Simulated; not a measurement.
**Te2Pd monolayer (1T) under biaxial strain in the plane of the sheet**

Aim: how do the optical modes of Te2Pd monolayer (1T) shift and split under this strain?

Calculated with an electronic-structure code; DFT PBEsol, scalar-relativistic, plane waves, PAW; PAW set soft_1.

### 1. Set-up

The cell holds 3 atoms: 1 Pd and 2 Te. Cell: a = 3.880 Å, b = 3.880 Å, c = 30.424 Å, α = 90.0°, β = 90.0°, γ = 120.0°. Vacuum lies along c. The height across the vacuum is the one that the program set for its solve, not the one typed.

### 2. A rough relaxation first

A rough relaxation comes first, because large forces or stress need no tight tolerances yet. The program lengthens the typed cell of 20.0 Å along the normal to 30.4 Å, as its cut-off of the electrostatics needs, and moves no atom.

input.yaml

```yaml
crystal:
  lattice:
    - [3.88, 0.0, 0.0]
    - [-1.94, 3.36018, 0.0]
    - [0.0, 0.0, 20.0]
  atoms:
    - { symbol: Pd, position: [0.0, 0.0, 0.5] }
    - { symbol: Te, position: [0.333333, 0.666667, 0.5828] }
    - { symbol: Te, position: [0.666667, 0.333333, 0.4172] }
  periodic: [true, true, false]
kpoints:
  mp_grid: { grid: [6, 6, 1] }
hamiltonian:
  xc: pbesol
  pseudopotentials: { kind: paw, paw: { folder: soft_1 }, xc_functional: pbe }
scf:
  occupations: { method: gaussian, width: 0.1 }
output:
  forces: true
  stress: true
  eigenvalues: true
relax:
  adjacent_minimum: "off"
  f_tol: 0.05
  max_steps: 80
  cell: { stress_2d_tol: 0.02 }
```

On the command line:

```bash
$ dft run input.yaml --threads 4 --pin off --max-ram 16384MiB --backend cpu --events-out ev --progress --plain --runs-dir out
```

Numbers of over 12 decimals in the logs are rounded to 6 here.

Output:

```text
[...]
F+E_penalty+E_count = -20710.51499151 eV   max|allowed force component| = 1.364e-2 eV/Å   (the final SCF, on the basis selected at the relaxed cell)
  cell:  # Å, volume = 416.2118 Å³
    - [3.974511, 0.0, 0]
    - [-1.987255, 3.442027, 0]
    - [0, 0, 30.424]
  atoms:
    - { symbol: Pd, position: [0, 0, 0.328688] }
    - { symbol: Te, position: [0.333333, 0.666667, 0.373285] }
    - { symbol: Te, position: [0.666667, 0.333333, 0.284090] }
[key lines of the parts left out:]
SCF converged after 8 iterations
Free energy (F): -20710.514992 eV
Fermi energy:    -4.415271 eV
P = ½ c Tr σ = -0.0110 N/m
```

Run time: 4.3 s. Hardware: 4 threads of AMD EPYC 9R45, shared host; peak memory 0.77 GiB.

Step by step:

| step | energy less that of the first step (eV) | largest force component (eV/Å) | volume (Å³) |
| --- | --- | --- | --- |
| 1 | 0.0000 | 1.3732 | 396.65 |
| 2 | -0.3676 | 0.1611 | 390.10 |
| 3 | -0.4131 | 0.2445 | 407.89 |
| 4 | -0.4238 | 0.0138 | 416.21 |
| 5* | -0.4247 | 0.0136 | 416.21 |

Relaxation steps marked * repeat the geometry before them on a plane-wave basis chosen anew for their cell, so energy and pressure can jump there.

The run keeps the 12 symmetry operations that it works with, so distortions that break them were not tested.

| cell as run | before | after | change |
| --- | --- | --- | --- |
| a (Å) | 3.880 | 3.975 | +2.4 % |
| b (Å) | 3.880 | 3.975 | +2.4 % |

The atoms that moved most (Å, along periodic axes as changes of fractional coordinates times the final cell, across vacuum about the mean position):

| atom | dx | dy | dz | length |
| --- | --- | --- | --- | --- |
| Te2 | 0.000 | 0.000 | -0.299 | 0.299 |
| Te3 | 0.000 | 0.000 | 0.299 | 0.299 |

The relaxed structure:

```cif
data_structure
_symmetry_space_group_name_H-M 'P 1'
_symmetry_Int_Tables_number 1
_cell_length_a 3.9745
_cell_length_b 3.9745
_cell_length_c 30.4240
_cell_angle_alpha 90.000
_cell_angle_beta 90.000
_cell_angle_gamma 120.000
_cell_volume 416.21
loop_
_atom_site_label
_atom_site_type_symbol
_atom_site_fract_x
_atom_site_fract_y
_atom_site_fract_z
_atom_site_occupancy
Pd1 Pd 0.00000 0.00000 0.32869 1
Te2 Te 0.33333 0.66667 0.37329 1
Te3 Te 0.66667 0.33333 0.28409 1
```

Numbers from this step:

```
gap on the k-mesh : 0.4778 eV
area per atom     : 4.56 Å²
```

The relaxation ends with a largest force component of 0.014 eV/Å.

### 3. Bringing the structure to rest

Harmonic phonons are second derivatives at a point where the forces vanish, and they are wanted at zero stress, so atoms and cell are relaxed first.

input.yaml

```yaml
crystal:
  lattice:
    - [3.9745109895, 0.0, 0.0]
    - [-1.9872554947, 3.4420274845, 0.0]
    - [0.0, 0.0, 30.424]
  atoms:
    - { symbol: Pd, position: [0.0, 0.0, 0.328687878] }
    - { symbol: Te, position: [0.3333333333, 0.6666666667, 0.3732854572] }
    - { symbol: Te, position: [0.6666666667, 0.3333333333, 0.2840902988] }
  periodic: [true, true, false]
kpoints:
  mp_grid: { grid: [12, 12, 1] }
hamiltonian:
  xc: pbesol
  pseudopotentials: { kind: paw, paw: { folder: soft_1 }, xc_functional: pbe }
scf:
  occupations: { method: gaussian, width: 0.02 }
output:
  forces: true
  stress: true
  eigenvalues: true
  write_density: true
  write_potential: true
  elf: true
  volumetric_format: npy
relax:
  adjacent_minimum: "off"
  f_tol: 0.005
  max_steps: 80
  cell: { stress_2d_tol: 0.02 }
```

Output:

```text
[...]
Crystal: 3 atoms, lattice volume = 416.212 Å³
Basis set: ecut = 420 eV, 8213 PW (Γ), exchange–correlation on 54×54×432 points (8 copies of the dense FFT grid, shifted against one another)
Bands: 30, of which v1, the nominal top of the filled ones, is band 25 counted from 1 (24 counted from 0)
Symmetry: 12 space group operations
[...]
k-points: 19 of 144
[...]
SCF iter   1: F=—  HF=-20714.156560 eV  |F-HF|=—  |Δ(HF+E_count)|=         —  Δρ=6.43e-2  dr2=2.59e1  ethr=3.10e-3  ⟨swp⟩=19.1  Hψ=4534  notcnv=0
[...]
SCF iter  10: F=-20710.536644 eV  HF=-20710.536644 eV  |F-HF|=7.16e-8  |Δ(HF+E_count)|=   2.92e-7  Δρ=2.90e-6  dr2=8.30e-8  ethr=2.00e-10  ⟨swp⟩=27.0  Hψ=6521  notcnv=0
SCF 1 converged in 10 iterations: F = -20710.536644 eV  dr2 = 8.30e-8
[...]
relax step   1: F+E_penalty+E_count = -20710.53664435 eV  Δ(F+E_penalty+E_count) = +0.000e0 eV  max|allowed force component| = 2.782e-2 eV/Å  Δτ_max = 0.0000 Å  P = -0.103 N/m  Ω = 416.212 Å³  fix = [c, alpha, beta]  reactions: c -0.000 N/m  (10 SCF iters, dr2 threshold 1.00e-7 eV, accepted)
Crystal: 3 atoms, lattice volume = 414.261 Å³
Basis set: ecut = 420 eV, 8201 PW (Γ), exchange–correlation on 54×54×432 points (8 copies of the dense FFT grid, shifted against one another)
[...]
SCF iter   6: F=-20710.536568 eV  HF=-20710.536568 eV  |F-HF|=1.62e-8  |Δ(HF+E_count)|=   4.59e-8  Δρ=2.57e-6  dr2=3.24e-8  ethr=9.68e-11  ⟨swp⟩=18.5  Hψ=5587  notcnv=0
SCF 2 converged in 6 iterations: F = -20710.536568 eV  dr2 = 3.24e-8
relax step   2: F+E_penalty+E_count = -20710.53656834 eV  Δ(F+E_penalty+E_count) = +7.601e-5 eV  max|allowed force component| = 7.660e-2 eV/Å  Δτ_max = 0.0165 Å  P = -0.219 N/m  Ω = 414.261 Å³  energy of the carried Pulay correction = +8.719e-5 eV  fix = [c, alpha, beta]  (6 SCF iters, dr2 threshold 4.84e-8 eV, rejected (line search))
Crystal: 3 atoms, lattice volume = 414.678 Å³
[...]
SCF iter  10: F=-20710.537143 eV  HF=-20710.537143 eV  |F-HF|=1.46e-11  |Δ(HF+E_count)|=  1.82e-11  Δρ=5.59e-9  dr2=1.16e-13  ethr=1.00e-12  ⟨swp⟩=11.2  Hψ=3609  notcnv=0
SCF 3 converged in 10 iterations: F = -20710.537143 eV  dr2 = 1.16e-13
relax step   3: F+E_penalty+E_count = -20710.53714309 eV  Δ(F+E_penalty+E_count) = -4.987e-4 eV  max|allowed force component| = 9.212e-3 eV/Å  Δτ_max = 0.0081 Å  P = -0.075 N/m  Ω = 414.678 Å³  energy of the carried Pulay correction = +6.855e-5 eV  fix = [c, alpha, beta]  reactions: c -0.000 N/m  (10 SCF iters, accepted)
[...]
relax step   4: F+E_penalty+E_count = -20710.53720485 eV  Δ(F+E_penalty+E_count) = -6.177e-5 eV  max|allowed force component| = 2.763e-4 eV/Å  Δτ_max = 0.0004 Å  P = -0.010 N/m  Ω = 414.179 Å³  energy of the carried Pulay correction = +9.090e-5 eV  fix = [c, alpha, beta]  reactions: c -0.000 N/m  (5 SCF iters, dr2 threshold 8.64e-9 eV, accepted)
[...]
SCF iter   1: F=—  HF=-20710.537030 eV  |F-HF|=—  |Δ(HF+E_count)|=         —  Δρ=7.31e-6  dr2=1.72e-7  ethr=2.26e-6  ⟨swp⟩=5.5  Hψ=6620  notcnv=0
eigensolver tolerance schedule: the retry pair's looser diagonalisation over-reported the residual by 6545.22 of it (diagonalisation noise at an unbounded share of the residual, at the tolerance the schedule requests for it); recorded, not acted on — ethr = c·dr2/N_el stays at c = 1.0e-1
[...]
SCF iter   2: F=—  HF=-20710.537118 eV  |F-HF|=—  |Δ(HF+E_count)|=   8.75e-5  Δρ=5.46e-6  dr2=1.98e-7  ethr=3.45e-10  ⟨swp⟩=5.7  Hψ=2068  notcnv=0
[...]
SCF iter   9: F=-20710.537118 eV  HF=-20710.537118 eV  |F-HF|=1.42e-10  |Δ(HF+E_count)|=  2.91e-11  Δρ=2.22e-8  dr2=1.56e-12  ethr=1.00e-12  ⟨swp⟩=11.5  Hψ=4068  notcnv=0
SCF 5 converged in 9 iterations: F = -20710.537118 eV  dr2 = 1.56e-12
relax step   5: F+E_penalty+E_count = -20710.53711782 eV  Δ(F+E_penalty+E_count) = +8.703e-5 eV  max|allowed force component| = 2.595e-4 eV/Å  Δτ_max = 0.0000 Å  P = -0.009 N/m  Ω = 414.179 Å³  fix = [c, alpha, beta]  reactions: c -0.000 N/m  stress off target by 9.43e-3 N/m on what of the cell is left free  SCF on the basis re-selected at this cell (its energy is not comparable with the rows above)  (9 SCF iters)
basis re-selected at this cell: Δ(F+E_penalty+E_count) = +8.703e-5 eV, ΔP = +0.000 N/m vs the last step (what re-selecting the basis moved, of the pressure what is left beyond the Pulay correction that the steps carried, after the strain that the cell walked since its last selection, with what the two solves' SCF thresholds leave and, on support functions, any second-order correction that the steps lacked; it is no m [...]
SCF converged after 9 iterations
Free energy (F): -20710.537118 eV
[...]
Internal energy: -20710.537118 eV  (E = F + TS)
E sigma→0 (E₀):  -20710.537118 eV
Fermi energy:    -4.468815 eV
[...]
--- Forces (eV/Å), atoms counted from 1 ---
  atom   1  Pd     0.00000000     0.00000000     0.00000000
  atom   2  Te    -0.00000000     0.00000000    -0.00025946
  atom   3  Te     0.00000000     0.00000000     0.00025946
  max |Σ_I F_I| component: 2.31e-18 eV/Å
--- 2D stress c σ (N/m, compression-positive) ---
       -0.009434      -0.000000      -0.000000
       -0.000000      -0.009434      -0.000000
       -0.000000      -0.000000      -0.000000
  P = ½ c Tr σ = -0.0094 N/m
--- Band table (eV; the first three rows and the last of 19) ---
  k-point 0: bands = [... 21 lower, -6.6768, -5.3683, -4.5898, -4.5898, -2.8311, -2.8311, -0.6737 (-0.6748°), -0.6296, ... 1 higher]
  k-point 1: bands = [... 21 lower, -6.7490, -5.2638, -4.9404, -4.6980, -3.2984, -2.9040, -0.5251 (-0.5266°), -0.3960, ... 1 higher]
  k-point 2: bands = [... 21 lower, -6.9896, -5.6773, -5.0278, -4.9585, -4.1274, -3.0181, -0.2292 (-0.2309°), -0.1101, ... 1 higher]
  k-point 18: bands = [... 21 lower, -8.0442, -7.2099, -6.7149, -6.7149, -4.0349, -4.0349, 0.4066, 1.8752, ... 1 higher]
  ° read free of the cell's end (the report's vacuum.weakly_bound_levels)
--- Relaxed structure (4 steps of the walk, 3 accepted, 1 SCFs on fresh bases) ---
[...]
cell:  # Å, volume = 414.1787 Å³
    - [3.964792, -2.879691130917484e-11, 0]
    - [-1.982396, 3.433610, 0]
    - [0, 0, 30.424]
  atoms:
    - { symbol: Pd, position: [0, 0, 0.328688] }
    - { symbol: Te, position: [0.333333, 0.666667, 0.373565] }
    - { symbol: Te, position: [0.666667, 0.333333, 0.283811] }
```

Wall time 8.9 s (4 threads); peak memory 0.88 GiB.

Step by step:

| step | energy less that of the first step (eV) | largest force component (eV/Å) | volume (Å³) |
| --- | --- | --- | --- |
| 1 | 0.0000 | 0.0278 | 416.21 |
| 2 | 0.0001 | 0.0766 | 414.26 |
| 3 | -0.0005 | 0.0092 | 414.68 |
| 4 | -0.0006 | 0.0003 | 414.18 |
| 5* | -0.0005 | 0.0003 | 414.18 |

Relaxation steps marked * repeat the geometry before them on a plane-wave basis chosen anew for their cell, so energy and pressure can jump there. Relaxation step 2 was tried and not accepted.

Forces are held to the 12 operations that the run works with; a distortion that breaks them can't arise in this run.

| cell as run | before | after | change |
| --- | --- | --- | --- |
| a (Å) | 3.975 | 3.965 | -0.2 % |
| b (Å) | 3.975 | 3.965 | -0.2 % |

The relaxed structure:

```
Pd Te
1.0
     3.96479    0.00000    0.00000
    -1.98240    3.43361    0.00000
     0.00000    0.00000   30.42400
Pd Te
1 2
Cartesian
  0.0000 0.0000 10.0000
  0.0000 2.2891 11.3653
  1.9824 1.1445 8.6347
```

This step gave:

| Item | Value |
| --- | --- |
| gap on the k-mesh | 0.2437 eV |
| area per atom | 4.538 Å² |

Electrostatic potential energy in the ac plane at fractional y = 0.000, with atoms of Pd within 0.2 Å of it. With pseudopotentials it is smooth inside the atoms' cores, unlike the true potential.

Ten even steps from '_' (-11 eV) to '@' (0 eV), each cell a mean:
```
@@@@@@@@@@@@@@@@@@@@@@@@@@@@
@@@@@@@@@@@@@@@@@@@@@@@@@@@@
@@@@@@@@@@@@@@@@@@@@@@@@@@@@
@@@@@@@@@@@@@@@@@@@@@@@@@@@@
@@@@@@@@@@@@@@@@@@@@@@@@@@@@
@@@@@@@@@@@@@@@@@@@@@@@@@@@@
@@@@@@@@@@@@@@@@@@@@@@@@@@@@
@@@@@@@@@@@@@@@@@@@@@@@@@@@@
@@@@@@@@@@@@@@@@@@@@@@@@@@@@
@@@@@@@@@@@@@@@@@@@@@@@@@@@@
@@@@@@@@@@@@@@@@@@@@@@@@@@@@
@@@@@@@@@@@@@@@@@@@@@@@@@@@@
@@@@@@@@@@@@@@@@@@@@@@@@@@@@
@@@@@@@@@@@@@@@@@@@@@@@@@@@@
@@%%%%%%**++----==++##%%%%%%
____..::======--==++--::..__
______::==++======++--..____
%%%%%%##**==--::--++##%%%%%%
@@@@@@@@@@@@@@@@@@@@@@@@@@@@
@@@@@@@@@@@@@@@@@@@@@@@@@@@@
@@@@@@@@@@@@@@@@@@@@@@@@@@@@
@@@@@@@@@@@@@@@@@@@@@@@@@@@@
@@@@@@@@@@@@@@@@@@@@@@@@@@@@
@@@@@@@@@@@@@@@@@@@@@@@@@@@@
```
Columns run along a (4.0 Å; values clipped at the 3rd and 97th percentile), rows up along c (30.4 Å). Atoms in or near the plane, at fractional coordinates: Pd at (0.00, 0.33).

ELF in the ac plane at fractional y = 0.000, with atoms of Pd within 0.2 Å of it. It is the smooth field of the valence electrons, not physical close to the nuclei.

Values, 24 rows by 14 columns, each cell a mean:
```
0.00 0.00 0.00 0.00 0.00 0.00 0.00 0.00 0.00 0.00 0.00 0.00 0.00 0.00
0.00 0.00 0.00 0.00 0.00 0.00 0.00 0.00 0.00 0.00 0.00 0.00 0.00 0.00
0.00 0.00 0.00 0.00 0.00 0.00 0.00 0.00 0.00 0.00 0.00 0.00 0.00 0.00
0.00 0.00 0.00 0.00 0.00 0.00 0.00 0.00 0.00 0.00 0.00 0.00 0.00 0.00
0.00 0.00 0.00 0.00 0.00 0.00 0.00 0.00 0.00 0.00 0.00 0.00 0.00 0.00
0.00 0.00 0.00 0.00 0.00 0.00 0.00 0.00 0.00 0.00 0.00 0.00 0.00 0.00
0.00 0.00 0.00 0.00 0.00 0.00 0.00 0.00 0.00 0.00 0.00 0.00 0.00 0.00
0.00 0.00 0.00 0.00 0.00 0.00 0.00 0.00 0.00 0.00 0.00 0.00 0.00 0.00
0.00 0.00 0.00 0.00 0.00 0.00 0.00 0.00 0.00 0.00 0.00 0.00 0.00 0.00
0.00 0.00 0.00 0.00 0.00 0.00 0.00 0.00 0.00 0.00 0.00 0.00 0.00 0.00
0.00 0.00 0.00 0.00 0.00 0.00 0.00 0.00 0.00 0.00 0.00 0.00 0.00 0.00
0.00 0.00 0.00 0.00 0.00 0.00 0.00 0.00 0.00 0.00 0.00 0.00 0.00 0.00
0.00 0.00 0.00 0.00 0.01 0.01 0.02 0.02 0.02 0.01 0.01 0.00 0.00 0.00
0.01 0.01 0.02 0.06 0.14 0.26 0.33 0.36 0.32 0.22 0.12 0.05 0.02 0.01
0.10 0.11 0.17 0.30 0.47 0.59 0.62 0.63 0.62 0.56 0.43 0.26 0.14 0.11
0.34 0.34 0.33 0.31 0.35 0.41 0.41 0.40 0.41 0.40 0.33 0.31 0.33 0.34
0.34 0.34 0.34 0.31 0.33 0.39 0.39 0.38 0.39 0.37 0.31 0.32 0.34 0.34
0.11 0.13 0.18 0.31 0.48 0.59 0.61 0.62 0.61 0.56 0.44 0.27 0.15 0.12
0.01 0.01 0.03 0.07 0.16 0.29 0.37 0.39 0.35 0.25 0.13 0.05 0.02 0.01
0.00 0.00 0.00 0.00 0.01 0.02 0.03 0.03 0.02 0.02 0.01 0.00 0.00 0.00
0.00 0.00 0.00 0.00 0.00 0.00 0.00 0.00 0.00 0.00 0.00 0.00 0.00 0.00
0.00 0.00 0.00 0.00 0.00 0.00 0.00 0.00 0.00 0.00 0.00 0.00 0.00 0.00
0.00 0.00 0.00 0.00 0.00 0.00 0.00 0.00 0.00 0.00 0.00 0.00 0.00 0.00
0.00 0.00 0.00 0.00 0.00 0.00 0.00 0.00 0.00 0.00 0.00 0.00 0.00 0.00
```
Columns run along a (4.0 Å), rows up along c (30.4 Å). Atoms in or near the plane, at fractional coordinates: Pd at (0.00, 0.33).

Valence density in the ac plane at fractional y = 0.000, with atoms of Pd within 0.2 Å of it. It is the smooth field of the valence electrons, not physical close to the nuclei.

Values in units of 1e0 e/Å³, 24 rows by 14 columns, each cell a mean:
```
0.0 0.0 0.0 0.0 0.0 0.0 0.0 0.0 0.0 0.0 0.0 0.0 0.0 0.0
0.0 0.0 0.0 0.0 0.0 0.0 0.0 0.0 0.0 0.0 0.0 0.0 0.0 0.0
0.0 0.0 0.0 0.0 0.0 0.0 0.0 0.0 0.0 0.0 0.0 0.0 0.0 0.0
0.0 0.0 0.0 0.0 0.0 0.0 0.0 0.0 0.0 0.0 0.0 0.0 0.0 0.0
0.0 0.0 0.0 0.0 0.0 0.0 0.0 0.0 0.0 0.0 0.0 0.0 0.0 0.0
0.0 0.0 0.0 0.0 0.0 0.0 0.0 0.0 0.0 0.0 0.0 0.0 0.0 0.0
0.0 0.0 0.0 0.0 0.0 0.0 0.0 0.0 0.0 0.0 0.0 0.0 0.0 0.0
0.0 0.0 0.0 0.0 0.0 0.0 0.0 0.0 0.0 0.0 0.0 0.0 0.0 0.0
0.0 0.0 0.0 0.0 0.0 0.0 0.0 0.0 0.0 0.0 0.0 0.0 0.0 0.0
0.0 0.0 0.0 0.0 0.0 0.0 0.0 0.0 0.0 0.0 0.0 0.0 0.0 0.0
0.0 0.0 0.0 0.0 0.0 0.0 0.0 0.0 0.0 0.0 0.0 0.0 0.0 0.0
0.0 0.0 0.0 0.0 0.0 0.0 0.0 0.0 0.0 0.0 0.0 0.0 0.0 0.0
0.0 0.0 0.0 0.0 0.0 0.0 0.0 0.0 0.0 0.0 0.0 0.0 0.0 0.0
0.0 0.0 0.0 0.0 0.0 0.0 0.0 0.0 0.0 0.0 0.0 0.0 0.0 0.0
0.1 0.1 0.1 0.1 0.1 0.2 0.2 0.2 0.2 0.2 0.1 0.1 0.1 0.1
6.0 4.4 1.9 0.6 0.3 0.3 0.2 0.2 0.2 0.3 0.4 0.8 2.7 5.0
7.1 5.3 2.2 0.7 0.3 0.2 0.2 0.2 0.2 0.3 0.4 1.0 3.2 5.9
0.1 0.1 0.1 0.1 0.1 0.2 0.2 0.3 0.2 0.2 0.1 0.1 0.1 0.1
0.0 0.0 0.0 0.0 0.0 0.0 0.0 0.0 0.0 0.0 0.0 0.0 0.0 0.0
0.0 0.0 0.0 0.0 0.0 0.0 0.0 0.0 0.0 0.0 0.0 0.0 0.0 0.0
0.0 0.0 0.0 0.0 0.0 0.0 0.0 0.0 0.0 0.0 0.0 0.0 0.0 0.0
0.0 0.0 0.0 0.0 0.0 0.0 0.0 0.0 0.0 0.0 0.0 0.0 0.0 0.0
0.0 0.0 0.0 0.0 0.0 0.0 0.0 0.0 0.0 0.0 0.0 0.0 0.0 0.0
0.0 0.0 0.0 0.0 0.0 0.0 0.0 0.0 0.0 0.0 0.0 0.0 0.0 0.0
```
Columns run along a (4.0 Å), rows up along c (30.4 Å). Atoms in or near the plane, at fractional coordinates: Pd at (0.00, 0.33).

[end of part 1 of 3]

[Logs are printed without paths, hosts, clocks, repeated set-up lines and the standing remarks that a program may print on its own settings, such as how far it seeks lower states.]

[Hosts, paths, dates, database ids (printed as entryN), source tags and the programs' standing remarks are cut or masked in the printed files.]
